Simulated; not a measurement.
**Ga2SSe monolayer in a perpendicular field**

Aim: how the Ga2SSe monolayer screens a field along its normal, and what the field does to its bands. A positive field points along +c.

Program: an electronic-structure code. Level of theory: plane-wave DFT, RPBE-D3(BJ), built-in PAW. Results are calculated unless marked as measured.

## Step 1: The structure

The cell holds 4 atoms: 1 Se, 2 Ga and 1 S. Its edges and angles: a = 3.705 Å, b = 3.705 Å, c = 22.480 Å, α = 90.0°, β = 90.0°, γ = 120.0°. Vacuum lies along c.

## Step 2: Relaxation

The starting cell is a guess, so the in-plane lattice and the atoms are relaxed first, with the slab cut off from its images along the normal. The program lengthens the vector along the normal by itself, so c and the volume that it reports differ from the typed ones.

File input.yaml:

```yaml
crystal:
  lattice:
    - [3.705, 0.0, 0.0]
    - [-1.8525, 3.208624121, 0.0]
    - [0.0, 0.0, 22.4796752986]
  atoms:
    - { symbol: Se, position: [0.3333333333, 0.6666666667, 0.4003616547] }
    - { symbol: Ga, position: [0.0, 0.0, 0.4534984455] }
    - { symbol: Ga, position: [0.0, 0.0, 0.5620409385] }
    - { symbol: S, position: [0.3333333333, 0.6666666667, 0.5996383453] }
  periodic: [true, true, false]
kpoints:
  mp_grid: { grid: [12, 12, 1] }
hamiltonian:
  xc: rpbe
  dispersion: d3bj
scf:
  occupations: { method: fermi_dirac, width: 0.05 }
  convergence: { dr2_threshold: 1.0e-09 }
relax:
  f_tol: 0.004
  max_steps: 90
  cell: {}
output:
  write_potential: true
  write_density: true
  volumetric_format: npy
```

On the command line:

```sh
> dft run input.yaml --threads 4 --pin off --max-ram 6144MiB --backend cpu --events-out ev --progress --plain --runs-dir out
```

Numbers of over 12 decimals in the logs are rounded to 6 here.

Output:

```text
Warning: crystal.periodic: the lattice vector that does not repeat stood 0.000° off the slab's normal, 22.480 Å along it as the deck builds it. The run solves the slab on a vector along the normal, 32.759 Å long, with every atom where it was (on the deck's vector they left 18.00 Å outside them, and the widest stretch free of ions among them is 2.44 Å). A fractional position that the run reports is one of the run's ce [...]
Warning: relax.cell: scf.convergence.dr2_threshold = 1e-9 eV is looser than the 1.90784173574e-10 eV advised for a relaxation that steers and ends on the stress (1e-10 eV for each atom of the cell: 4, times the square of relax.cell.stress_2d_tol = 0.05 N/m over 14.5 Å (the atoms' height at the walk's start and 5 Å past either face), 3.453e-2 GPa, over a crystal's default 0.05). What an SCF threshold leaves in a stress goes as its square root, and in the free energy as the threshold itself, and one threshold admits the most on a small cell: [figures from the program's tests cut] Set scf.convergence.dr2_threshold to 1.90784173574e-10 eV or tighter. [rest of the remark cut]
crystal.periodic: the lattice vector that does not repeat stood 0.000° off the slab's normal, 22.480 Å along it as the deck builds it. The run solves the slab on a vector along the normal, 32.759 Å long, with every atom where it was (on the deck's vector they left 18.00 Å outside them, and the widest stretch free of ions among them is 2.44 Å). A fractional position that the run reports is one of the run's cell, which [...]
Engine: dft, aarch64-unknown-linux-gnu
Pseudopotentials: kind: paw
Pseudopotential: Se, paw, valence charge 16, recommended cutoff 420 eV (normal), Se.paw
Pseudopotential: Ga, paw, valence charge 13, recommended cutoff 420 eV (normal), Ga.paw
Pseudopotential: S, paw, valence charge 6, recommended cutoff 420 eV (normal), S.paw
Functional definition: RPBE
  parameter kappa = 0.804
  parameter beta = 0.066725
  exchange = rpbe_x(kappa = kappa, mu = beta*pi^2/3)
  correlation = pbe_c(beta = beta)
Crystal: 4 atoms, lattice volume = 389.442 Å³
Basis set: ecut = 420 eV, 7609 PW (Γ), exchange–correlation on 50×50×450 points (8 copies of the dense FFT grid, shifted against one another)
Bands: 29, of which v1, the nominal top of the filled ones, is band 24 counted from 1 (23 counted from 0)
Symmetry: 6 space group operations
Space group: P3m1 (ITA 156), of the structure as read, at distance tolerance 7.3e-5 Å
k-points: 19 of 144 (time reversal used)
Non-local potential: Se, projectors of the file, l = 0: 2, l = 1: 2, l = 2: 3, l = 3: 1
Non-local potential: Ga, projectors of the file, l = 0: 2, l = 1: 2, l = 2: 3, l = 3: 1
Non-local potential: S, projectors of the file, l = 0: 2, l = 1: 2, l = 2: 2
PAW form: soft (Blöchl's): semilocal exchange-correlation on the pseudo side does not see the compensation charge
PAW frozen core: Se, regenerated for the run's functional, and the local potential with it (the file was generated under x = pbe(κ = 0.804, μ = 0.219515), c = pbe(β = 0.066725))
PAW frozen core: Ga, regenerated for the run's functional, and the local potential with it (the file was generated under x = pbe(κ = 0.804, μ = 0.219515), c = pbe(β = 0.066725))
PAW frozen core: S, regenerated for the run's functional, and the local potential with it (the file was generated under x = pbe(κ = 0.804, μ = 0.219515), c = pbe(β = 0.066725))
PAW one-centre angular grid: Se, 590 points (default); XC on 64 Gauss nodes
PAW one-centre angular grid: Ga, 590 points (default); XC on 64 Gauss nodes
PAW one-centre angular grid: S, 110 points (default); XC on 64 Gauss nodes
Initial density: superposition of atomic densities (neutral atoms: chi_scale 0, normalization atom), corrected by the library's trained network
Initial wavefunctions: pseudopotential atomic-orbital guess
Functional: x = rpbe, c = pbe(β = 0.066725)
SCF iter   1: F=—  HF=-13964.513676 eV  |F-HF|=—  |Δ(HF+E_count)|=         —  Δρ=1.51e-3  dr2=1.56e-2  ethr=1.77e-3  ⟨swp⟩=10.8  Hψ=3387  notcnv=0
preconditioner: auto → Resta (q_TF=auto, 1.925 Å⁻¹)  ε∞=1.6  [insulator: Δε(μ)=1.677 eV  Ē_g=14.448 eV  σ=0.050 eV  W_gap=1.00  n_scr=20 (ndim 8)  ℏωp=11.6 eV  f_vac=0.751  D(μ)=0.00/eV (n_scr^D=0)  ε∞_Penn≈1.6  vacuum switching on, ρ_ref=1.5e-2 e/Å³]
SCF iter   2: F=—  HF=-13964.514528 eV  |F-HF|=—  |Δ(HF+E_count)|=   8.52e-4  Δρ=8.43e-4  dr2=2.56e-2  ethr=3.25e-5  ⟨swp⟩=3.9  Hψ=1474  notcnv=0  defer=13
SCF iter   3: F=—  HF=-13964.512016 eV  |F-HF|=—  |Δ(HF+E_count)|=   2.51e-3  Δρ=4.60e-4  dr2=3.09e-3  ethr=3.25e-5  ⟨swp⟩=2.9  Hψ=784  notcnv=0  defer=13
SCF iter   4: F=—  HF=-13964.512197 eV  |F-HF|=—  |Δ(HF+E_count)|=   1.82e-4  Δρ=2.32e-4  dr2=1.61e-4  ethr=6.44e-6  ⟨swp⟩=2.7  Hψ=1020  notcnv=0  defer=12
SCF iter   5: F=—  HF=-13964.512370 eV  |F-HF|=—  |Δ(HF+E_count)|=   1.72e-4  Δρ=5.46e-5  dr2=8.79e-6  ethr=3.35e-7  ⟨swp⟩=3.0  Hψ=1016  notcnv=0  defer=12
SCF iter   6: F=—  HF=-13964.512340 eV  |F-HF|=—  |Δ(HF+E_count)|=   2.94e-5  Δρ=1.19e-5  dr2=6.53e-7  ethr=1.83e-8  ⟨swp⟩=2.9  Hψ=1019  notcnv=0  defer=12
SCF iter   7: F=—  HF=-13964.512327 eV  |F-HF|=—  |Δ(HF+E_count)|=   1.29e-5  Δρ=3.18e-6  dr2=6.41e-8  ethr=1.36e-9  ⟨swp⟩=2.7  Hψ=994  notcnv=0  defer=12
SCF iter   8: F=—  HF=-13964.512327 eV  |F-HF|=—  |Δ(HF+E_count)|=   1.14e-7  Δρ=1.49e-6  dr2=1.89e-8  ethr=1.34e-10  ⟨swp⟩=3.0  Hψ=1142  notcnv=0  defer=12
SCF iter   9: F=—  HF=-13964.512327 eV  |F-HF|=—  |Δ(HF+E_count)|=   4.41e-9  Δρ=5.64e-7  dr2=2.07e-9  ethr=3.93e-11  ⟨swp⟩=2.4  Hψ=925  notcnv=0  defer=12
SCF iter  10: F=-13964.512327 eV  HF=-13964.512327 eV  |F-HF|=4.49e-10  |Δ(HF+E_count)|=   3.91e-9  Δρ=2.25e-7  dr2=3.05e-10  ethr=2.08e-12  ⟨swp⟩=10.9  Hψ=4084  notcnv=0
SCF 1 converged in 10 iterations: F = -13964.512327 eV  dr2 = 3.05e-10
  greatest PAW one-centre occupation: 1.000 electrons in one spin orbital (limit 2), on the Se atom at site 0 (counted from 0), in its partial waves of l = 2
relax step   1: F+E_penalty+E_count = -13964.51232737 eV  Δ(F+E_penalty+E_count) = +0.000e0 eV  max|allowed force component| = 1.458e0 eV/Å  Δτ_max = 0.0000 Å  P = -2.714 N/m  Ω = 389.442 Å³  fix = [c, alpha, beta]  reactions: c -0.000 N/m  (10 SCF iters, accepted)
Crystal: 4 atoms, lattice volume = 363.630 Å³
Basis set: ecut = 420 eV, 6991 PW (Γ), exchange–correlation on 50×50×450 points (8 copies of the dense FFT grid, shifted against one another)
Initial density: handed on by an earlier stage of this run
Initial wavefunctions: those handed on with the density
[...]
SCF iter   6: F=—  HF=-13964.810494 eV  |F-HF|=—  |Δ(HF+E_count)|=   5.53e-5  Δρ=2.15e-5  dr2=2.05e-6  ethr=2.46e-8  ⟨swp⟩=3.5  Hψ=1062  notcnv=0  defer=4
SCF iter   7: F=—  HF=-13964.810477 eV  |F-HF|=—  |Δ(HF+E_count)|=   1.68e-5  Δρ=8.93e-6  dr2=9.57e-7  ethr=4.28e-9  ⟨swp⟩=3.1  Hψ=987  notcnv=0  defer=4
SCF iter   8: F=—  HF=-13964.810477 eV  |F-HF|=—  |Δ(HF+E_count)|=   5.64e-9  Δρ=2.95e-6  dr2=2.98e-8  ethr=1.99e-9  ⟨swp⟩=2.6  Hψ=726  notcnv=0  defer=4
SCF iter   9: F=—  HF=-13964.810477 eV  |F-HF|=—  |Δ(HF+E_count)|=   3.56e-8  Δρ=1.33e-6  dr2=3.97e-9  ethr=6.22e-11  ⟨swp⟩=3.1  Hψ=1199  notcnv=0  defer=4
SCF iter  10: F=-13964.810477 eV  HF=-13964.810477 eV  |F-HF|=7.73e-10  |Δ(HF+E_count)|=   5.70e-9  Δρ=3.75e-7  dr2=5.35e-10  ethr=2.08e-12  ⟨swp⟩=11.2  Hψ=4427  notcnv=0
SCF 3 converged in 10 iterations: F = -13964.810477 eV  dr2 = 5.35e-10
relax step   3: F+E_penalty+E_count = -13964.81047699 eV  Δ(F+E_penalty+E_count) = -2.732e-2 eV  max|allowed force component| = 2.585e-1 eV/Å  Δτ_max = 0.0265 Å  P = -0.466 N/m  Ω = 350.930 Å³  energy of the carried Pulay correction = +2.071e-3 eV  fix = [c, alpha, beta]  reactions: c -0.000 N/m  (10 SCF iters, accepted)
[...]
relax step   4: F+E_penalty+E_count = -13964.81453436 eV  Δ(F+E_penalty+E_count) = -4.057e-3 eV  max|allowed force component| = 5.392e-2 eV/Å  Δτ_max = 0.0139 Å  P = +0.028 N/m  Ω = 348.839 Å³  energy of the carried Pulay correction = +2.190e-3 eV  fix = [c, alpha, beta]  reactions: c +0.000 N/m  (9 SCF iters, accepted)
[...]
relax step   5: F+E_penalty+E_count = -13964.81462968 eV  Δ(F+E_penalty+E_count) = -9.532e-5 eV  max|allowed force component| = 1.442e-2 eV/Å  Δτ_max = 0.0047 Å  P = +0.015 N/m  Ω = 349.389 Å³  energy of the carried Pulay correction = +2.159e-3 eV  fix = [c, alpha, beta]  reactions: c +0.000 N/m  (8 SCF iters, accepted)
[...]
relax step   6: F+E_penalty+E_count = -13964.81464807 eV  Δ(F+E_penalty+E_count) = -1.839e-5 eV  max|allowed force component| = 2.779e-3 eV/Å  Δτ_max = 0.0015 Å  P = +0.001 N/m  Ω = 349.295 Å³  energy of the carried Pulay correction = +2.164e-3 eV  fix = [c, alpha, beta]  reactions: c +0.000 N/m  (6 SCF iters, accepted)
Basis set: ecut = 420 eV, 6799 PW (Γ), exchange–correlation on 48×48×450 points (8 copies of the dense FFT grid, shifted against one another)
Initial wavefunctions: pseudopotential atomic-orbital guess (no wavefunctions were taken with the density)
iter 1 solved again at ethr=2.20e-7 eV; its pass at ethr=3.10e-3 eV (dr2=1.05e-4 eV) is discarded
SCF iter   1: F=—  HF=-13964.812554 eV  |F-HF|=—  |Δ(HF+E_count)|=         —  Δρ=6.36e-5  dr2=4.57e-6  ethr=2.20e-7  ⟨swp⟩=5.4  Hψ=5712  notcnv=0
preconditioner: auto → Resta (q_TF=auto, 1.960 Å⁻¹)  ε∞=1.7  [insulator: Δε(μ)=1.993 eV  Ē_g=14.576 eV  σ=0.050 eV  W_gap=1.00  n_scr=20 (ndim 8)  ℏωp=12.2 eV  f_vac=0.743  D(μ)=0.00/eV (n_scr^D=0)  ε∞_Penn≈1.7  vacuum switching on, ρ_ref=1.5e-2 e/Å³]
SCF iter   2: F=—  HF=-13964.812559 eV  |F-HF|=—  |Δ(HF+E_count)|=   4.78e-6  Δρ=5.66e-5  dr2=4.75e-6  ethr=9.52e-9  ⟨swp⟩=3.2  Hψ=1237  notcnv=0
SCF iter   3: F=—  HF=-13964.812561 eV  |F-HF|=—  |Δ(HF+E_count)|=   1.74e-6  Δρ=8.54e-6  dr2=3.66e-7  ethr=9.52e-9  ⟨swp⟩=2.3  Hψ=965  notcnv=0
SCF iter   4: F=—  HF=-13964.812560 eV  |F-HF|=—  |Δ(HF+E_count)|=   3.92e-7  Δρ=3.42e-6  dr2=2.32e-7  ethr=7.63e-10  ⟨swp⟩=2.8  Hψ=1105  notcnv=0
SCF iter   5: F=—  HF=-13964.812560 eV  |F-HF|=—  |Δ(HF+E_count)|=   3.66e-8  Δρ=1.50e-6  dr2=1.08e-8  ethr=4.84e-10  ⟨swp⟩=2.2  Hψ=740  notcnv=0
SCF iter   6: F=—  HF=-13964.812560 eV  |F-HF|=—  |Δ(HF+E_count)|=   2.98e-9  Δρ=8.30e-7  dr2=1.33e-8  ethr=2.26e-11  ⟨swp⟩=3.2  Hψ=1098  notcnv=0
SCF iter   7: F=-13964.812560 eV  HF=-13964.812560 eV  |F-HF|=6.37e-11  |Δ(HF+E_count)|=  8.68e-10  Δρ=2.96e-7  dr2=1.86e-10  ethr=2.08e-12  ⟨swp⟩=11.8  Hψ=4592  notcnv=0
SCF 7 converged in 7 iterations: F = -13964.812560 eV  dr2 = 1.86e-10
relax step   7: F+E_penalty+E_count = -13964.81256025 eV  Δ(F+E_penalty+E_count) = +2.088e-3 eV  max|allowed force component| = 2.859e-3 eV/Å  Δτ_max = 0.0000 Å  P = -0.004 N/m  Ω = 349.295 Å³  fix = [c, alpha, beta]  reactions: c -0.000 N/m  stress off target by 3.58e-3 N/m on what of the cell is left free  SCF on the basis re-selected at this cell (its energy is not comparable with the rows above)  (7 SCF iters)
basis re-selected at this cell: Δ(F+E_penalty+E_count) = +2.088e-3 eV, ΔP = -0.005 N/m vs the last step (what re-selecting the basis moved, of the pressure what is left beyond the Pulay correction that the steps carried, after the strain that the cell walked since its last selection, with what the two solves' SCF thresholds leave and, on support functions, any second-order correction that the steps lacked; it is no measure of the basis error at this ecutwfc). The dense FFT grid was sized anew with the basis: this SCF ran on 24×24×225 points, the steps before it on 25×25×225, so part of this shift can come from that change (see relax.cell in the input reference). [rest of the remark cut]
SCF converged after 7 iterations
Free energy (F): -13964.812560 eV
Harris-Foulkes:  -13964.812560 eV  (|F-HF|=6.37e-11)
Internal energy: -13964.812560 eV  (E = F + TS)
E sigma→0 (E₀):  -13964.812560 eV
Fermi energy:    -4.492363 eV
--- Per-component energies (eV) ---
  E_band       = -1121.538706
  E_kinetic    = 459.798514
  E_local      = -125393.900899  (includes V_loc(G=0)·N_el)
  E_nonlocal   = 279.765058
  E_hartree    = 62219.148907
  E_xc         = -341.638653
  E_vxc        = -303.213945  (∫ρ·V_xc dr)
  E_paw        = -6508.165805  (= ΣΔE_a)
  E_vpaw       = -602.283051  (= ΣTr[D̂ρ^β])
  E_aug_tail   = -0.000805  (compensation charges beyond the density's cutoff)
  E_ewald      = 55325.547583
  E_disp       = -4.807154  (pairwise vdW)
  E_core_change = -0.559307  (= ΣΔE_core)
  E_smearing   = -0.000000  (= −TS)
  E_closure    = 0.000000  (closes the sum)
  Σ components = -13964.812560   (vs F -13964.812560, Δ=0.00e0)
--- Forces (eV/Å), atoms counted from 1 ---
  atom   1  Se     0.00000000     0.00000000     0.00007537
  atom   2  Ga     0.00000000    -0.00000000     0.00260111
  atom   3  Ga    -0.00000000    -0.00000000    -0.00285924
  atom   4  S      0.00000000     0.00000000     0.00018254
  max |Σ_I F_I| component: 2.15e-7 eV/Å
--- 2D stress c σ (N/m, compression-positive) ---
       -0.003581      -0.000000      -0.000000
       -0.000000      -0.003581      -0.000000
       -0.000000      -0.000000      -0.000000
  P = ½ c Tr σ = -0.0036 N/m
--- Band table (eV; the first three rows and the last of 19) ---
  k-point 0: bands = [... 20 lower, -6.6514, -6.3232, -5.4858, -5.4858, -2.7344, -1.5079 (-1.5079°), -0.5194 (-0.5256°), -0.3456, ... 1 higher]
  k-point 1: bands = [... 20 lower, -6.7676, -6.3165, -6.1026, -5.6346, -2.3537, -1.1317 (-1.1317°), -0.6458 (-0.6465°), -0.3211, ... 1 higher]
  k-point 2: bands = [... 20 lower, -7.4181, -7.0588, -6.1847, -5.9962, -1.9481, -1.6728 (-1.6728°), -0.3335 (-0.3348°), -0.1044, ... 1 higher]
  k-point 18: bands = [... 20 lower, -9.5860, -8.2278, -7.5207, -7.4856, -3.4926, -1.9905, -1.1170, -0.4303, ... 1 higher]
  ° read free of the cell's end (the report's vacuum.weakly_bound_levels)
--- Relaxed structure (6 steps of the walk, 6 accepted, 1 SCFs on fresh bases) ---
  F+E_penalty+E_count = -13964.81256025 eV   max|allowed force component| = 2.859e-3 eV/Å   (the final SCF, on the basis selected at the relaxed cell)
  cell:  # Å, volume = 349.2954 Å³
    - [3.508839, 0, 0]
    - [-1.754420, 3.038744, 0]
    - [0, 0, 32.759351]
  atoms:
    - { symbol: Se, position: [0.333333, 0.666667, 0.271685] }
    - { symbol: Ga, position: [-8.045599734786973e-19, 3.6777559873881e-17, 0.310585] }
    - { symbol: Ga, position: [-2.96440707163001e-18, 3.616046070298062e-17, 0.383434] }
    - { symbol: S, position: [0.333333, 0.666667, 0.417371] }
```

The job ended after 1.8 min (4 threads of Arm Neoverse N1, shared host; peak memory 0.73 GiB).

Step by step:

| step | energy less that of the first step (eV) | largest force component (eV/Å) | volume (Å³) |
| --- | --- | --- | --- |
| 1 | 0.0000 | 1.4578 | 389.44 |
| 2 | -0.2708 | 0.1947 | 363.63 |
| 3 | -0.2982 | 0.2585 | 350.93 |
| 4 | -0.3022 | 0.0539 | 348.84 |
| 5 | -0.3023 | 0.0144 | 349.39 |
| 6 | -0.3023 | 0.0028 | 349.30 |
| 7* | -0.3002 | 0.0029 | 349.30 |

Relaxation steps marked * repeat the geometry before them on a plane-wave basis chosen anew for their cell, so energy and pressure can jump there.

Forces are held to the 6 operations that the run works with; a distortion that breaks them can't arise in this run.

| cell as run | before | after | change |
| --- | --- | --- | --- |
| a (Å) | 3.705 | 3.509 | -5.3 % |
| b (Å) | 3.705 | 3.509 | -5.3 % |

The atoms that moved most (Å, along periodic axes as changes of fractional coordinates times the final cell, across vacuum about the mean position):

| atom | dx | dy | dz | length |
| --- | --- | --- | --- | --- |
| S4 | 0.000 | 0.000 | 0.193 | 0.193 |
| Se1 | 0.000 | 0.000 | -0.100 | 0.100 |
| Ga3 | 0.000 | 0.000 | -0.073 | 0.073 |
| Ga2 | 0.000 | 0.000 | -0.020 | 0.020 |

The relaxed structure:

```xyz
4
Lattice="3.5088 0.0000 0.0000 -1.7544 3.0387 0.0000 0.0000 0.0000 32.7594" Properties=species:S:1:pos:R:3
Se    0.0000    2.0258    8.9002
Ga    0.0000    0.0000   10.1746
Ga    0.0000    0.0000   12.5611
S     0.0000    2.0258   13.6728
```

Numbers from this step:

```
gap on the k-mesh : 1.993 eV
```

The lattice constant a goes from 3.705 to 3.509 Å.

[end of part 1 of 3]

[Logs are printed without paths, hosts, clocks, repeated set-up lines and the standing remarks that a program may print on its own settings, such as how far it seeks lower states.]

[Hosts, paths, dates, database ids (printed as entryN), source tags and the programs' standing remarks are cut or masked in the printed files.]

[Maps of the electrostatic potential energy from the program leave out the sawtooth potential of an applied field or a dipole correction, so their vacuum need not be flat; planar profiles and work functions include it.]
